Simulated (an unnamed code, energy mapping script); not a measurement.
# EuS in the rock-salt structure: exchange couplings from total energies, part 2 of 2

How strongly do the moments of EuS in the rock-salt structure couple under PBE+U (6.6 eV)? The plan is to run several orders and fit a Heisenberg model.

PBE with U = 6.6 eV on Eu f; plane waves, collinear spin, no spin–orbit coupling.

So far. Step 4 (Order 2: compensated +−, cell A of 4 atoms): The run ends antiferromagnetic, 5.61 meV a magnetic atom above the parallel order of its cell. Step 5 (Run 3 (parallel; cell B, 4 atoms)): The run ends ferromagnetic. For each magnetic atom its energy differs from the parallel run of the first cell by -0.20 meV, an error that one common reference would have brought in.

### 6. Order 4: compensated +−, cell B of 4 atoms

This order reverses 6 of the 12 neighbours at 4.24 Å, 6 of the 6 neighbours at 5.99 Å and 12 of the 24 neighbours at 7.34 Å, counted for an average magnetic atom.

Input file input.yaml:

```yaml
crystal:
  lattice:
    - [0.0, -2.996550254, -2.996550254]
    - [-2.996550254, 0.0, -2.996550254]
    - [2.996550254, 2.996550254, -5.9931005081]
  atoms:
    - { symbol: Eu, position: [0.5, 0.5, 0.5], spin: 7.0 }
    - { symbol: Eu, position: [0.0, 0.0, 0.0], spin: -7.0 }
    - { symbol: S, position: [0.75, 0.75, 0.75] }
    - { symbol: S, position: [0.25, 0.25, 0.25] }
magnetization:
  spin_polarized: true
kpoints:
  mp_grid: { grid: [7, 7, 7] }
hamiltonian:
  xc: pbe
  hubbard: { sites: [{ species: Eu, l: f, u_eff: 6.6 }] }
scf:
  occupations: { method: fermi_dirac, width: 0.03 }
output:
  eigenvalues: true
```

On the command line:

```
$ dft run input.yaml --threads 1 --pin off --max-ram 3072MiB --backend cpu --events-out ev --progress --plain --runs-dir out
```

Numbers of over 12 decimals in the logs are rounded to 6 here.

What it wrote:

```text
[...]
Crystal: 4 atoms, lattice volume = 107.628 Å³
Basis set: ecut = 420 eV, 2123 PW (Γ)
Bands: 39, of which v1, the nominal top of the filled ones, is band 23 counted from 1 (22 counted from 0)
Symmetry: 12 space group operations
[...]
k-points: 44 of 343
[...]
k-point 1 ↑: bands = [... 19 lower, 7.4376, 8.0959, 8.1790, 8.1790, 11.4332, 11.7209, 11.7533, 11.7533, ... 12 higher]
  k-point 2 ↑: bands = [... 19 lower, 7.4376, 7.8544, 8.0149, 8.0149, 11.5975, 11.9820, 11.9820, 12.1769, ... 12 higher]
  k-point 43 ↓: bands = [... 19 lower, 7.4256, 7.4363, 7.5052, 7.5185, 11.5376, 11.6934, 13.5548, 13.9800, ... 12 higher]
Occupation matrices written to <dir>
[key lines of the parts left out:]
SCF converged after 11 iterations (7 of them in the search for the orbital order of the open f shells)
Magnetization: 0.0000 μB (23.0000 up, 23.0000 down)
Free energy (F): -19345.191936 eV
Fermi energy:    9.025741 eV
```

Run time: 67 s. Hardware: 1 thread of Arm Neoverse V2, shared host; peak memory 0.61 GiB.

The run ends antiferromagnetic, 2.68 meV a magnetic atom above the parallel order of its cell.

### 7. Run 5 (parallel; cell C, 6 atoms)

A new cell needs its own zero of energy.

input.yaml, the sections that differ from step 6:

```yaml
crystal:
  lattice:
    - [0.0, -2.996550254, -2.996550254]
    - [-5.9931005081, 0.0, 0.0]
    - [2.996550254, 5.9931005081, -2.996550254]
  atoms:
    - { symbol: Eu, position: [0.666666667, 0.666666667, 0.333333333], spin: 7.0 }
    - { symbol: Eu, position: [0.333333333, 0.333333333, 0.666666667], spin: 7.0 }
    - { symbol: Eu, position: [0.0, 0.0, 0.0], spin: 7.0 }
    - { symbol: S, position: [0.666666667, 0.166666667, 0.333333333] }
    - { symbol: S, position: [0.333333333, 0.833333333, 0.666666667] }
    - { symbol: S, position: [0.0, 0.5, 0.0] }
# magnetization, kpoints, hamiltonian, scf, output: as in step 6
```

What it wrote:

```text
[...]
Crystal: 6 atoms, lattice volume = 161.442 Å³
Basis set: ecut = 420 eV, 3193 PW (Γ)
Bands: 57, of which v1, the nominal top of the filled ones, is band 35 counted from 1 (34 counted from 0)
Symmetry: 24 space group operations
[...]
k-points: 64 of 343
[...]
k-point 0 ↑: bands = [... 31 lower, 7.3759, 7.3759, 7.3900, 7.3900, 7.4182, 7.4182, 7.4182, 7.4198, ... 18 higher]
  k-point 1 ↑: bands = [... 31 lower, 7.3708, 7.3829, 7.3938, 7.4079, 7.4120, 7.4171, 7.4217, 7.4864, ... 18 higher]
  k-point 2 ↑: bands = [... 31 lower, 7.3642, 7.3797, 7.3874, 7.3916, 7.3949, 7.4139, 7.4747, 7.4994, ... 18 higher]
  k-point 63 ↓: bands = [... 31 lower, 14.6245, 14.8754, 14.8754, 15.3679, 15.3679, 15.7436, 15.7436, 16.6690, ... 18 higher]
Occupation matrices written to <dir>
[key lines of the parts left out:]
SCF converged after 12 iterations (8 of them in the search for the orbital order of the open f shells)
Magnetization: 21.0000 μB (45.0000 up, 24.0000 down)
Free energy (F): -29017.796304 eV
Fermi energy:    9.064149 eV
```

Elapsed: 4.2 min, on 1 thread; peak memory 1.2 GiB.

The run ends ferromagnetic. For each magnetic atom its energy differs from the parallel run of the first cell by -0.32 meV, an error that one common reference would have brought in.

### 8. Order 6: uncompensated ++−, cell C of 6 atoms

This order reverses 6.67 of the 12 neighbours at 4.24 Å, 2.67 of the 6 neighbours at 5.99 Å and 8 of the 24 neighbours at 7.34 Å, counted for an average magnetic atom.

input.yaml, as its differences from that of step 7:

```diff
@@ -8,3 +8,3 @@
     - { symbol: Eu, position: [0.333333333, 0.333333333, 0.666666667], spin: 7.0 }
-    - { symbol: Eu, position: [0.0, 0.0, 0.0], spin: 7.0 }
+    - { symbol: Eu, position: [0.0, 0.0, 0.0], spin: -7.0 }
     - { symbol: S, position: [0.666666667, 0.166666667, 0.333333333] }
```

What it wrote:

```text
[...]
Crystal: 6 atoms, lattice volume = 161.442 Å³
Basis set: ecut = 420 eV, 3193 PW (Γ)
Bands: 57, of which v1, the nominal top of the filled ones, is band 35 counted from 1 (34 counted from 0)
Symmetry: 8 space group operations
[...]
k-points: 64 of 343
[...]
k-point 0 ↑: bands = [... 31 lower, 7.4151, 7.4316, 7.4776, 7.5996, 8.3638, 8.3672, 8.3765, 11.1391, ... 18 higher]
  k-point 1 ↑: bands = [... 31 lower, 7.4496, 7.4696, 7.4708, 7.6616, 8.1738, 8.2595, 8.3074, 10.9378, ... 18 higher]
  k-point 2 ↑: bands = [... 31 lower, 7.4654, 7.5180, 7.6288, 7.7777, 7.8882, 8.0343, 8.1592, 10.2158, ... 18 higher]
  k-point 63 ↓: bands = [... 31 lower, 12.1678, 12.1979, 12.9439, 13.1387, 13.2008, 14.0713, 14.2984, 14.3127, ... 18 higher]
Occupation matrices written to <dir>
[key lines of the parts left out:]
SCF converged after 13 iterations (8 of them in the search for the orbital order of the open f shells)
Magnetization: 7.0000 μB (38.0000 up, 31.0000 down)
Free energy (F): -29017.784176 eV
Fermi energy:    9.040303 eV
```

It took 4.3 min on 1 thread; peak memory 1.2 GiB.

The run ends ferrimagnetic, 4.04 meV a magnetic atom above the parallel order of its cell.

### 9. Order 7: parallel, cell D of 6 atoms

A new cell needs its own zero of energy.

This run holds the same structure in another cell (b 5.993 → 4.238 Å, c 7.340 → 10.380 Å, α 114.1 → 90.0°, β 106.8 → 90.0°, γ 90.0 → 120.0°).

input.yaml, the sections that differ from step 8:

```yaml
crystal:
  lattice:
    - [0.0, 2.996550254, 2.996550254]
    - [-2.996550254, 0.0, -2.996550254]
    - [-5.9931005081, -5.9931005081, 5.9931005081]
  atoms:
    - { symbol: Eu, position: [0.0, 0.0, 0.0], spin: 7.0 }
    - { symbol: Eu, position: [0.333333333, 0.666666667, 0.666666667], spin: 7.0 }
    - { symbol: Eu, position: [0.666666667, 0.333333333, 0.333333333], spin: 7.0 }
    - { symbol: S, position: [0.666666667, 0.333333333, 0.833333333] }
    - { symbol: S, position: [0.0, 0.0, 0.5] }
    - { symbol: S, position: [0.333333333, 0.666666667, 0.166666667] }
kpoints:
  mp_grid: { grid: [7, 7, 3] }
# magnetization, hamiltonian, scf, output: as in step 8
```

What it wrote:

```text
[...]
Crystal: 6 atoms, lattice volume = 161.442 Å³
Basis set: ecut = 420 eV, 3185 PW (Γ)
Bands: 57, of which v1, the nominal top of the filled ones, is band 35 counted from 1 (34 counted from 0)
Symmetry: 36 space group operations
[...]
k-points: 20 of 147
[...]
k-point 0 ↑: bands = [... 31 lower, 7.4185, 7.4186, 7.4186, 7.4223, 7.4223, 7.5086, 7.5086, 7.5645, ... 18 higher]
  k-point 1 ↑: bands = [... 31 lower, 7.4007, 7.4007, 7.4010, 7.4010, 7.4191, 7.4206, 7.4235, 7.4362, ... 18 higher]
  k-point 2 ↑: bands = [... 31 lower, 7.3915, 7.3967, 7.3991, 7.4010, 7.4167, 7.4340, 7.4915, 7.5127, ... 18 higher]
  k-point 19 ↓: bands = [... 31 lower, 14.6882, 14.9952, 15.1927, 15.2616, 15.5276, 15.6256, 15.9961, 16.2255, ... 18 higher]
Occupation matrices written to <dir>
[key lines of the parts left out:]
SCF converged after 12 iterations (8 of them in the search for the orbital order of the open f shells)
Magnetization: 21.0000 μB (45.0000 up, 24.0000 down)
Free energy (F): -29017.796022 eV
Fermi energy:    9.087405 eV
```

The job ended after 81 s (1 thread; peak memory 0.63 GiB).

The run ends ferromagnetic. For each magnetic atom its energy differs from the parallel run of the first cell by -0.22 meV, an error that one common reference would have brought in.

### 10. Run 8 (uncompensated ++−; cell D, 6 atoms)

This order reverses 4 of the 12 neighbours at 4.24 Å, 4 of the 6 neighbours at 5.99 Å and 12 of the 24 neighbours at 7.34 Å, counted for an average magnetic atom.

input.yaml, as its differences from that of step 9:

```diff
@@ -8,3 +8,3 @@
     - { symbol: Eu, position: [0.333333333, 0.666666667, 0.666666667], spin: 7.0 }
-    - { symbol: Eu, position: [0.666666667, 0.333333333, 0.333333333], spin: 7.0 }
+    - { symbol: Eu, position: [0.666666667, 0.333333333, 0.333333333], spin: -7.0 }
     - { symbol: S, position: [0.666666667, 0.333333333, 0.833333333] }
```

What it wrote:

```text
[...]
Crystal: 6 atoms, lattice volume = 161.442 Å³
Basis set: ecut = 420 eV, 3185 PW (Γ)
Bands: 57, of which v1, the nominal top of the filled ones, is band 35 counted from 1 (34 counted from 0)
Symmetry: 12 space group operations
[...]
k-points: 20 of 147
[...]
k-point 0 ↑: bands = [... 31 lower, 7.4310, 7.5225, 7.5873, 7.5873, 8.3752, 8.3888, 8.3888, 11.1405, ... 18 higher]
  k-point 1 ↑: bands = [... 31 lower, 7.4310, 7.5877, 7.7116, 7.7116, 8.0896, 8.2316, 8.2316, 11.4240, ... 18 higher]
  k-point 2 ↑: bands = [... 31 lower, 7.4525, 7.5471, 7.5674, 7.6231, 7.9330, 8.1270, 8.1798, 11.3303, ... 18 higher]
  k-point 19 ↓: bands = [... 31 lower, 11.7273, 11.9895, 12.4482, 12.9074, 13.2274, 13.8449, 14.2123, 14.4359, ... 18 higher]
Occupation matrices written to <dir>
[key lines of the parts left out:]
SCF converged after 13 iterations (8 of them in the search for the orbital order of the open f shells)
Magnetization: 7.0000 μB (38.0000 up, 31.0000 down)
Free energy (F): -29017.790600 eV
Fermi energy:    9.063304 eV
```

Run time: 91 s. Hardware: 1 thread; peak memory 0.63 GiB.

The run ends ferrimagnetic, 1.81 meV a magnetic atom above the parallel order of its cell.

### 11. Mapping onto a Heisenberg model

Each energy difference is a sum of couplings weighted by the pairs that the order reverses. A few near shells are fitted to the differences by least squares. Energies are those extrapolated to zero occupation width, not the free energies F.

The orders that converged (zero: parallel moments in the same cell):

| order | atoms | energy (meV a magnetic atom) | moments (μB) | moments kept as typed | opposed neighbours at 4.24, 5.99, 7.34 Å |
| --- | --- | --- | --- | --- | --- |
| parallel in cell A | 4 | 0.00 | 6.87 | yes | 0, 0, 0 |
| compensated +− in cell A | 4 | 5.61 | 6.87 | yes | 8, 0, 16 |
| parallel in cell B | 4 | 0.00 | 6.87 | yes | 0, 0, 0 |
| compensated +− in cell B | 4 | 2.68 | 6.88 | yes | 6, 6, 12 |
| parallel in cell C | 6 | 0.00 | 6.87 | yes | 0, 0, 0 |
| uncompensated ++− in cell C | 6 | 4.04 | 6.87 | yes | 6.67, 2.67, 8 |
| parallel in cell D | 6 | 0.00 | 6.87 | yes | 0, 0, 0 |
| uncompensated ++− in cell D | 6 | 1.81 | 6.87 | yes | 4, 4, 12 |

The Heisenberg fit (each pair counts twice, positive J is ferromagnetic):

| pair | distance (Å) | neighbours | J (meV) |
| --- | --- | --- | --- |
| Eu–Eu | 4.24 | 12 | 0.355 |
| Eu–Eu | 5.99 | 6 | -0.126 |
| Eu–Eu | 7.34 | 24 | -0.00166 |

Adding the shell at 8.48 Å gives 0.35, -0.13, -5.4e-4 and 0.0029 meV and a mean-field temperature of 26.9 K, an exact solve that tests nothing.

In mean field these couplings order at 26.8 K, at q = 0 (the pattern repeats with the chemical cell).

### 12. Results

| Item | Value |
| --- | --- |
| lowest order tried | parallel |
| largest fitted value, Eu–Eu at 4.24 Å | 0.355 meV |
| ordering temperature, mean field | 26.8 K |

**Reading.** Of the orders tried, EuS in the rock-salt structure prefers parallel moments under PBE+U (6.6 eV), and mean field puts its ordering at 26.8 K, an upper bound that frustration can make several times too high. The largest fitted coupling is the Eu–Eu pair at 4.24 Å, ferromagnetic at 0.35 meV, across a ligand at about 90°. The orders also reverse pairs at 8.48 Å, which are not fitted, so the fitted values hold their part too. With 4 differences for 3 couplings the fit misses by 0.019 meV at most, a small part of the spread. Moments change by under 0.1 % against the parallel run of the same cell, so their size stays put. The cell was built from a prototype and relaxed; a distortion that needs a larger cell, or another structure that the compound may prefer, is not captured.

14 further runs of the session are left out of this account and of its counts and ranges: runs hit by known faults of a program or its files, repeats, responses too ill-conditioned to give a U, cells squeezed past sense, harmless faults, or fits whose shells could not be counted again from the structure.

[Logs and program files are shortened in this print: banners, set-up blocks, solver, clock and traceback lines can be left out without a mark of their own.]

[Logs are printed without paths, hosts, clocks, repeated set-up lines and the standing remarks that a program may print on its own settings, such as how far it seeks lower states.]

[Hosts, paths, dates, database ids (printed as entryN), source tags and the programs' standing remarks are cut or masked in the printed files.]

[Where a cell is said to come from a database of computed structures, the database is the Materials Project.]
